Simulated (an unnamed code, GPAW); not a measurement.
# benzene-1,3-dithiol between two Cu chains: relaxation, then transmission at several levels, part 2 of 4

How well does benzene-1,3-dithiol between two Cu chains conduct once its atoms have relaxed, and how much do cheaper levels lose?

GPAW 26.7.0 and the unnamed code; unnamed-code plane waves; relaxation of the junction with the lead ends held; PAW set soft_1 (the session's first sound run).

So far. Step 2 (Relaxation): The relaxation lowered the energy of the cell by 3.05 eV.

### Step 3. Plane waves, PBE

A plane-wave run comes first: its basis does not favour the atoms, so it serves as the reference for the orbital bases.

This step: unnamed-code plane waves; Landauer transmission by layers, zero bias; PAW set soft_1 (unnamed code).

Input file input.yaml:

```yaml
crystal:
  lattice:
    - [18.2123054176, 0.0, 0.0]
    - [0.0, 9.4101444134, 0.0]
    - [0.0, 0.0, 30.6778005739]
  atoms:
    - { symbol: Cu, position: [0.5, 0.5, 0.0374863901] }
    - { symbol: Cu, position: [0.5, 0.5, 0.1124591703] }
    - { symbol: Cu, position: [0.5, 0.5, 0.1874319505] }
    - { symbol: Cu, position: [0.5, 0.5, 0.2624047308] }
    - { symbol: Cu, position: [0.5346691646, 0.6258551465, 0.3269967512] }
    - { symbol: Cu, position: [0.4475569072, 0.4445275988, 0.3328900729] }
    - { symbol: S, position: [0.4651633447, 0.6033083036, 0.3858281703] }
    - { symbol: H, position: [0.6131889715, 0.4862996924, 0.4084048374] }
    - { symbol: C, position: [0.5077248485, 0.5447337547, 0.4357814241] }
    - { symbol: C, position: [0.5803127977, 0.4957059306, 0.4379450528] }
    - { symbol: H, position: [0.4096151111, 0.597403664, 0.4721181737] }
    - { symbol: C, position: [0.4657935916, 0.5578376481, 0.4738844362] }
    - { symbol: C, position: [0.609850697, 0.4601412265, 0.4785374129] }
    - { symbol: H, position: [0.666366245, 0.4222328424, 0.4804233942] }
    - { symbol: C, position: [0.5686268226, 0.4723466669, 0.5166492395] }
    - { symbol: C, position: [0.4956666204, 0.5213797441, 0.5149594031] }
    - { symbol: H, position: [0.592542626, 0.4436733926, 0.5480118677] }
    - { symbol: S, position: [0.4369007871, 0.5368959676, 0.5605376702] }
    - { symbol: Cu, position: [0.4888387444, 0.5363567176, 0.6228281623] }
    - { symbol: Cu, position: [0.5265634816, 0.6602196479, 0.6837489338] }
    - { symbol: Cu, position: [0.5, 0.5, 0.7375952692] }
    - { symbol: Cu, position: [0.5, 0.5, 0.8125680495] }
    - { symbol: Cu, position: [0.5, 0.5, 0.8875408297] }
    - { symbol: Cu, position: [0.5, 0.5, 0.9625136099] }
kpoints:
  mp_grid: { grid: [1, 1, 3] }
hamiltonian:
  xc: pbe
  pseudopotentials: { kind: paw, paw: { folder: soft_1 } }
scf:
  occupations: { method: fermi_dirac, width: 0.1 }
output:
  transmission:
    leads: [[0, 1]]
    e_range: [-2, 2]
    de: 0.025
    kmesh: [1, 1]
    reduced_basis: true
  write_potential: true
  write_density: true
  volumetric_format: npy
  elf: true
```

Run with:

```sh
> dft run input.yaml --threads 4 --pin off --max-ram 8192MiB --backend cpu --events-out ev --progress --plain --runs-dir out
```

Numbers of over 12 decimals in the logs are rounded to 6 here.

The program printed:

```text
Engine: dft, aarch64-unknown-linux-gnu
Pseudopotentials: kind: paw
Pseudopotential: Cu, paw, valence charge 19, recommended cutoff 420 eV (normal), soft_1/Cu.paw
Pseudopotential: S, paw, valence charge 6, recommended cutoff 420 eV (normal), soft_1/S.paw
Pseudopotential: H, paw, valence charge 1, recommended cutoff 420 eV (normal), soft_1/H.paw
Pseudopotential: C, paw, valence charge 4, recommended cutoff 420 eV (normal), soft_1/C.paw
Functional definition: PBE
  parameter kappa = 0.804
  parameter beta = 0.066725
  exchange = pbe_x(kappa = kappa, mu = beta*pi^2/3)
  correlation = pbe_c(beta = beta)
Crystal: 24 atoms, lattice volume = 5257.574 Å³
Basis set: ecut = 420 eV, 102825 PW (Γ)
Bands: 161, of which v1, the nominal top of the filled ones, is band 134 counted from 1 (133 counted from 0)
Symmetry: 1 space group operations
Space group: P1 (ITA 1), of the structure as read, at distance tolerance 1.7e-4 Å
k-points: 2 of 3 (time reversal used)
Non-local potential: Cu, projectors of the file, l = 0: 3, l = 1: 2, l = 2: 3, l = 3: 1
Non-local potential: S, projectors of the file, l = 0: 2, l = 1: 2, l = 2: 1
Non-local potential: H, projectors of the file, l = 0: 2, l = 1: 1
Non-local potential: C, projectors of the file, l = 0: 2, l = 1: 2, l = 2: 1
PAW form: soft (Blöchl's): semilocal exchange-correlation on the pseudo side does not see the compensation charge
PAW one-centre angular grid: Cu, 590 points (default); XC on 64 Gauss nodes
PAW one-centre angular grid: S, 110 points (default); XC on 64 Gauss nodes
PAW one-centre angular grid: H, 110 points (default); XC on 64 Gauss nodes
PAW one-centre angular grid: C, 110 points (default); XC on 64 Gauss nodes
Initial density: superposition of atomic densities (neutral atoms: chi_scale 0, normalization atom)
Initial wavefunctions: pseudopotential atomic-orbital guess
Functional: x = pbe(κ = 0.804, μ = 0.219515), c = pbe(β = 0.066725)
SCF iter   1: F=—  HF=-82868.210319 eV  |F-HF|=—  |Δ(HF+E_count)|=         —  Δρ=4.70e-2  dr2=1.71e2  ethr=3.10e-3  ⟨swp⟩=10.5  Hψ=1645  notcnv=0  defer=9
preconditioner: auto → LDOS  [metal: Δε(μ)=0.059 eV  Ē_g=5.488 eV  σ=0.100 eV  W_gap=0.15  n_scr=416 (ndim 8)  ℏωp=6.6 eV  f_vac=0.852  D(μ)=32.05/eV (n_scr^D=106)  β→1.0]
SCF iter   2: F=—  HF=-82861.897797 eV  |F-HF|=—  |Δ(HF+E_count)|=    6.31e0  Δρ=3.12e-2  dr2=3.92e1  ethr=3.10e-3  ⟨swp⟩=7.0  Hψ=975  notcnv=0  defer=11
SCF iter   3: F=—  HF=-82857.614818 eV  |F-HF|=—  |Δ(HF+E_count)|=    4.28e0  Δρ=1.42e-2  dr2=3.87e1  ethr=3.10e-3  ⟨swp⟩=5.0  Hψ=987  notcnv=0  defer=27
SCF iter   4: F=—  HF=-82853.531546 eV  |F-HF|=—  |Δ(HF+E_count)|=    4.08e0  Δρ=7.25e-3  dr2=1.80e0  ethr=3.10e-3  ⟨swp⟩=4.5  Hψ=612  notcnv=0  defer=21
SCF iter   5: F=—  HF=-82853.547908 eV  |F-HF|=—  |Δ(HF+E_count)|=   1.64e-2  Δρ=3.28e-3  dr2=5.93e-1  ethr=6.73e-4  ⟨swp⟩=3.0  Hψ=542  notcnv=0  defer=23
SCF iter   6: F=—  HF=-82853.571642 eV  |F-HF|=—  |Δ(HF+E_count)|=   2.37e-2  Δρ=1.08e-3  dr2=7.50e-2  ethr=2.21e-4  ⟨swp⟩=3.0  Hψ=488  notcnv=0  defer=23
SCF iter   7: F=—  HF=-82853.612717 eV  |F-HF|=—  |Δ(HF+E_count)|=   4.11e-2  Δρ=1.16e-3  dr2=6.86e-2  ethr=2.80e-5  ⟨swp⟩=2.0  Hψ=590  notcnv=0  defer=23
SCF iter   8: F=—  HF=-82853.610163 eV  |F-HF|=—  |Δ(HF+E_count)|=   2.55e-3  Δρ=3.55e-4  dr2=7.15e-3  ethr=2.56e-5  ⟨swp⟩=2.0  Hψ=493  notcnv=0  defer=23
SCF iter   9: F=—  HF=-82853.612504 eV  |F-HF|=—  |Δ(HF+E_count)|=   2.34e-3  Δρ=1.56e-4  dr2=1.28e-3  ethr=2.67e-6  ⟨swp⟩=2.0  Hψ=433  notcnv=0  defer=23
[...]
SCF iter  14: F=—  HF=-82853.615246 eV  |F-HF|=—  |Δ(HF+E_count)|=   1.03e-4  Δρ=7.65e-6  dr2=3.09e-6  ethr=3.76e-9  ⟨swp⟩=2.0  Hψ=463  notcnv=0  defer=23
SCF iter  15: F=—  HF=-82853.615266 eV  |F-HF|=—  |Δ(HF+E_count)|=   1.99e-5  Δρ=4.35e-6  dr2=1.12e-6  ethr=1.15e-9  ⟨swp⟩=3.0  Hψ=445  notcnv=0  defer=23
SCF iter  16: F=—  HF=-82853.615270 eV  |F-HF|=—  |Δ(HF+E_count)|=   4.88e-6  Δρ=2.66e-6  dr2=4.04e-7  ethr=4.17e-10  ⟨swp⟩=2.0  Hψ=357  notcnv=0  defer=23
SCF iter  17: F=—  HF=-82853.615273 eV  |F-HF|=—  |Δ(HF+E_count)|=   2.10e-6  Δρ=1.84e-6  dr2=1.85e-7  ethr=1.51e-10  ⟨swp⟩=2.0  Hψ=449  notcnv=0  defer=23
SCF iter  18: F=-82853.615276 eV  HF=-82853.615274 eV  |F-HF|=1.83e-6  |Δ(HF+E_count)|=   1.47e-6  Δρ=1.19e-6  dr2=7.39e-8  ethr=3.73e-11  ⟨swp⟩=20.5  Hψ=1360  notcnv=0
SCF 1 converged in 18 iterations: F = -82853.615276 eV  dr2 = 7.39e-8
[...]
WARN: The output density's exchange-correlation potential varies sharply where the density is thin. Do not read a vacuum level from v_tot or v_xc, or from such a field of the output density. On a cell that repeats whose density bears no net charge and no dipole along the vacuum's axis use v_es (v_loc + v_h of the components); under efield.dipole_correction with no amplitude use v_es + v_field, which holds any externa [...]
SCF converged after 18 iterations
Free energy (F): -82853.615276 eV
Harris-Foulkes:  -82853.615274 eV  (|F-HF|=1.83e-6)
Internal energy: -82853.228913 eV  (E = F + TS)
E sigma→0 (E₀):  -82853.422095 eV
Entropy (-TS):   -0.386363 eV (-16.098 meV/atom)
Fermi energy:    -4.058871 eV
--- Per-component energies (eV) ---
  E_band       = -9163.932075
  E_kinetic    = 3927.503248
  E_local      = -166769.050988  (includes V_loc(G=0)·N_el)
  E_nonlocal   = 11056.665280
  E_hartree    = 76708.426803
  E_xc         = -1278.347964
  E_vxc        = -1564.774434  (∫ρ·V_xc dr)
  E_paw        = -23740.628419  (= ΣΔE_a)
  E_vpaw       = -9231.084602  (= ΣTr[D̂ρ^β])
  E_aug_tail   = 0.007533  (compensation charges beyond the density's cutoff)
  E_ewald      = 17242.195593
  E_smearing   = -0.386363  (= −TS)
  E_closure    = 0.000000  (closes the sum)
  Σ components = -82853.615276   (vs F -82853.615276, Δ=0.00e0)
--- Band table (eV) ---
  k-point 0: bands = [... 130 lower, -4.3564, -4.3262, -4.3188, -4.3013, -3.9661, -3.3306, -3.0121, -2.3912, ... 23 higher]
  k-point 1: bands = [... 130 lower, -4.3563, -4.3252, -4.3190, -4.3045, -3.9903, -3.3035, -3.0143, -2.4090, ... 23 higher]
Error: transmission: the layers need 8.76 GiB and 6.59 GiB are left: raise the memory limit; a lower cutoff, a narrower range of energies or a smaller cross-section takes less, and so, most of all in a narrow cell, do fewer energies or wavevectors
```

The job ended after 6.1 min (4 threads of Arm Neoverse V1, shared host; peak memory 5.6 GiB).

Reading the cycles: dr2 is the Hartree energy of the density residual (eV), the measure of convergence; HF is the Harris–Foulkes estimate of the energy, which meets the free energy F at convergence.

The run ended with an error after its SCF cycle had converged; no result of it is taken.

The program's message: “Error: transmission: the layers need 8.76 GiB and 6.59 GiB are left: raise the memory limit; a lower cutoff, a narrower range of energies or a smaller cross-section takes less, and so, most of all in …”

### Step 4. Double-zeta polarised basis

The script solves lead and junction separately, takes H and S in the orbital basis, and joins semi-infinite leads through their self-energies; the dzp basis is the working standard.

This step: GPAW LCAO, PAW setups; Landauer transmission from Green's functions with principal layers (ASE), zero bias (GPAW 26.7.0).

Input file run.py:

```python
import json
import numpy as np
from ase import Atoms
from ase.transport.calculators import TransportCalculator
from gpaw import GPAW, FermiDirac
from gpaw.lcao.tools import get_lcao_hamiltonian
from scipy.linalg import eigh

# The junction with lead layers at both ends, along the third cell vector
device = Atoms(
    ['Cu', 'Cu', 'Cu', 'Cu', 'Cu', 'Cu', 'S', 'H', 'C', 'C', 'H', 'C', 'C', 'H', 'C', 'C', 'H', 'S', 'Cu', 'Cu', 'Cu', 'Cu', 'Cu', 'Cu'],
    positions=[
        [9.10615, 4.70507, 1.15000],
        [9.10615, 4.70507, 3.45000],
        [9.10615, 4.70507, 5.75000],
        [9.10615, 4.70507, 8.05000],
        [9.73756, 5.88939, 10.03154],
        [8.15104, 4.18307, 10.21234],
        [8.47170, 5.67722, 11.83636],
        [11.16758, 4.57615, 12.52896],
        [9.24684, 5.12602, 13.36882],
        [10.56883, 4.66466, 13.43519],
        [7.46004, 5.62165, 14.48355],
        [8.48318, 5.24933, 14.53773],
        [11.10679, 4.33000, 14.68048],
        [12.13607, 3.97327, 14.73833],
        [10.35601, 4.44485, 15.84966],
        [9.02723, 4.90626, 15.79782],
        [10.79157, 4.17503, 16.81180],
        [7.95697, 5.05227, 17.19606],
        [8.90288, 5.04719, 19.10700],
        [9.58993, 6.21276, 20.97591],
        [9.10615, 4.70507, 22.62780],
        [9.10615, 4.70507, 24.92780],
        [9.10615, 4.70507, 27.22780],
        [9.10615, 4.70507, 29.52780]],
    cell=[[18.21231, 0.0, 0.0], [0.0, 9.41014, 0.0], [0.0, 0.0, 30.6778]],
    pbc=True)

# One principal layer of the lead: the first 3 atoms of the device
lead = Atoms(
    ['Cu', 'Cu', 'Cu'],
    positions=[
        [9.10615, 4.70507, 1.15000],
        [9.10615, 4.70507, 3.45000],
        [9.10615, 4.70507, 5.75000]],
    cell=[[18.21231, 0.0, 0.0], [0.0, 9.41014, 0.0], [0.0, 0.0, 6.9]],
    pbc=True)

settings = dict(mode='lcao', basis='dzp', xc='PBE', h=0.2,
                occupations=FermiDirac(0.1), maxiter=250,
                mixer=dict(beta=0.1, nmaxold=8, weight=100.0),
                convergence=dict(density=0.0001))
energies = np.arange(-2, 2 + 1e-9, 0.025)
eta = 0.0001
n1, n2 = 1, 1
# k and -k transmit alike, so half of the mesh across the current serves
mesh = [(i, j) for i in range(n1) for j in range(n2) if (i, j) <= (-i % n1, -j % n2)]
weights = np.array([1 if (i, j) == (-i % n1, -j % n2) else 2 for i, j in mesh]) / (n1 * n2)

# [... helper functions left out ...]
fermi_lead = ground_state(lead, (1, 1, 16), 'lead.txt')
fermi_device = ground_state(device, (1, 1, 3), 'device.txt')
# [... loop over the mesh left out, but for ...]
        # Shift the lead onto the potential of the device's first layer
        shift = ((H[:, 0, 0] - H0[:, 0, 0]) / S0[0, 0]).real.mean()
# [...]
kT = 8.617333e-5 * 300
bias = [0.1, 0.2, 0.5, 1.0, 1.5, 2.0]
# [... integrals and printing left out ...]
```

Run with:

```sh
> OMP_NUM_THREADS=1 OPENBLAS_NUM_THREADS=1 python run.py
```

The program printed:

```text
basis functions: device 304, principal layer 45
Fermi level: lead -4.0978 eV, device -3.6767 eV; lead shifted by -0.0350 eV
largest coupling past the next layer 4.59e-05 eV, largest misfit of the first layer 0.115 eV
  E-E_F (eV)   T (one spin)  channels
    -2.000    9.3578e-03    1.0000
    -1.975    1.7687e-04    1.0000
    -1.950    2.6617e-04    1.0000
    -1.925    1.7420e-03    1.0000
    -1.900    7.2291e-03    1.0000
    -1.875    5.8851e-02    1.0000
    -1.850    1.9444e-02    1.0000
    -1.825    3.0415e-03    1.0000
    -1.800    4.8087e-04    1.0000
    -1.775    8.8643e-05    1.0000
    -1.750    1.3578e-02    3.0000
    -1.725    4.3069e-02    3.0000
    -1.700    2.6915e-02    3.0000
    -1.675    3.5752e-02    3.0000
    -1.650    3.0196e-01    3.0000
    -1.625    2.2826e-01    3.0000
[...]
1.825    8.3789e-04    1.0000
     1.850    8.1015e-04    1.0000
     1.875    7.8228e-04    1.0000
     1.900    7.5425e-04    1.0000
     1.925    7.2600e-04    1.0000
     1.950    6.9748e-04    1.0000
     1.975    6.6861e-04    1.0000
     2.000    6.3930e-04    1.0000
conductance at 300 K: 0.0096954 G0 a cell; thermopower -1.465 uV/K
current from the zero-bias T(E) at 0.1 V: 0.074709 uA
current from the zero-bias T(E) at 0.2 V: 0.1468 uA
current from the zero-bias T(E) at 0.5 V: 0.32854 uA
current from the zero-bias T(E) at 1.0 V: 0.71354 uA
current from the zero-bias T(E) at 1.5 V: 1.1651 uA
current from the zero-bias T(E) at 2.0 V: 3.4793 uA
```

This step gave:

```
conductance                                             : 0.009695 G₀
largest coupling past the next principal layer          : 4.59e-5 eV
largest misfit of the first principal layer             : 0.1149 eV
shift that aligns the lead                              : -0.03504 eV
basis functions of the junction                         : 304
basis functions of a principal layer                    : 45
transmission at the Fermi level (one spin)              : 0.009833
open channels of the lead at the Fermi level (one spin) : 1
```

One spin. Transmission, zone mean against energy, zero at the Fermi level:

| energy (eV) | transmission, zone mean |
| --- | --- |
| -2.000 | 0.00936 |
| -1.900 | 0.00723 |
| -1.875 | 0.0589 |
| -1.800 | 4.8e-4 |
| -1.700 | 0.0269 |
| -1.650 | 0.302 |
| -1.600 | 0.162 |
| -1.550 | 0.270 |
| -1.500 | 0.257 |
| -1.400 | 0.101 |
| -1.300 | 0.0379 |
| -1.225 | 0.154 |
| -1.200 | 0.0520 |
| -1.100 | 0.0397 |
| -1.000 | 0.0851 |
| -0.900 | 0.268 |
| -0.800 | 0.0358 |
| -0.700 | 0.0218 |
| -0.600 | 0.0148 |
| -0.500 | 0.0130 |
| -0.400 | 0.0136 |
| -0.300 | 0.0155 |
| -0.200 | 0.00425 |
| -0.100 | 0.00904 |
| 0.000 | 0.00983 |
| 0.100 | 0.00943 |
| 0.200 | 0.00860 |
| 0.300 | 0.00766 |
| 0.400 | 0.00676 |
| 0.500 | 0.00595 |
| 0.600 | 0.00526 |
| 0.700 | 0.00473 |
| 0.800 | 0.00436 |
| 0.900 | 0.00435 |
| 1.000 | 0.00612 |
| 1.100 | 8.7e-6 |
| 1.200 | 0.00113 |
| 1.300 | 0.00131 |
| 1.400 | 0.00127 |
| 1.500 | 0.00119 |
| 1.600 | 0.00108 |
| 1.700 | 9.8e-4 |
| 1.800 | 8.7e-4 |
| 1.900 | 7.5e-4 |
| 2.000 | 6.4e-4 |

Crossings of the lead's bands, unfolded to its shortest repeat. Table of open channels, zone mean by energy, zero at the Fermi level:

| energy (eV) | open channels, zone mean |
| --- | --- |
| -2.000 | 1 |
| -1.900 | 1 |
| -1.800 | 1 |
| -1.700 | 3 |
| -1.600 | 3 |
| -1.500 | 3 |
| -1.400 | 3 |
| -1.300 | 3 |
| -1.200 | 4 |
| -1.100 | 4 |
| -1.000 | 4 |
| -0.900 | 4 |
| -0.800 | 6 |
| -0.700 | 6 |
| -0.600 | 6 |
| -0.500 | 4 |
| -0.400 | 4 |
| -0.300 | 4 |
| -0.200 | 3 |
| -0.100 | 1 |
| 0.000 | 1 |
| 0.100 | 1 |
| 0.200 | 1 |
| 0.300 | 1 |
| 0.400 | 1 |
| 0.500 | 1 |
| 0.600 | 1 |
| 0.700 | 1 |
| 0.800 | 1 |
| 0.900 | 1 |
| 1.000 | 1 |
| 1.100 | 1 |
| 1.200 | 1 |
| 1.300 | 1 |
| 1.400 | 1 |
| 1.500 | 1 |
| 1.600 | 1 |
| 1.700 | 1 |
| 1.800 | 1 |
| 1.900 | 1 |
| 2.000 | 1 |

Not self-consistent under bias; the bias window is split evenly. Table of current through one cell, from the zero-bias transmission by bias:

| bias (V) | current through one cell, from the zero-bias transmission (μA) |
| --- | --- |
| 0.100 | 0.0747 |
| 0.200 | 0.147 |
| 0.500 | 0.329 |
| 1.000 | 0.714 |
| 1.500 | 1.17 |
| 2.000 | 3.48 |

Table of transmission of the three most open eigenchannels by energy, zero at the Fermi level:

| energy (eV) | channel 1 | channel 2 | channel 3 |
| --- | --- | --- | --- |
| -2.000 | 0.00936 | 0 | 0 |
| -1.800 | 4.8e-4 | 4.1e-12 | 0 |
| -1.600 | 0.140 | 0.0222 | 1.5e-6 |
| -1.400 | 0.0905 | 0.0109 | 9.7e-7 |
| -1.200 | 0.0344 | 0.0177 | 5.5e-6 |
| -1.000 | 0.0814 | 0.00375 | 3.4e-7 |
| -0.800 | 0.0247 | 0.0111 | 3.9e-7 |
| -0.600 | 0.0148 | 1.5e-5 | 6.2e-8 |
| -0.400 | 0.0136 | 2.2e-6 | 1.0e-8 |
| -0.200 | 0.00408 | 1.7e-4 | 1.7e-9 |
| 0.000 | 0.00983 | 0 | 0 |
| 0.200 | 0.00860 | 0 | 0 |
| 0.400 | 0.00676 | 0 | 0 |
| 0.600 | 0.00526 | 0 | 0 |
| 0.800 | 0.00436 | 0 | 0 |
| 1.000 | 0.00612 | 0 | 0 |
| 1.200 | 0.00113 | 0 | 0 |
| 1.400 | 0.00127 | 0 | 0 |
| 1.600 | 0.00108 | 0 | 0 |
| 1.800 | 8.7e-4 | 0 | 0 |
| 2.000 | 6.4e-4 | 0 | 0 |

Couplings past the next layer reach 4.6e-5 eV, small enough to drop; the matrix elements of the cell's first layer differ from the bulk lead's by up to 0.11 eV. That layer keeps its own values in the calculation, and only beyond it is the lead taken as perfect. The Fermi levels of lead and junction count from different zeros of potential, one for each periodic cell; with both set to zero, the small remaining shift is what aligns them. By hand: G = 0.009695 × 77.48 μS = 0.751 μS, a resistance of 1331 kΩ; at 0.1 V a linear junction would pass 0.0751 μA, and the integral over the bias window gives 0.0747 μA.

[end of part 2 of 4]

[Logs are printed without paths, hosts, clocks, repeated set-up lines and the standing remarks that a program may print on its own settings, such as how far it seeks lower states.]

[Hosts, paths, dates, database ids (printed as entryN), source tags and the programs' standing remarks are cut or masked in the printed files.]
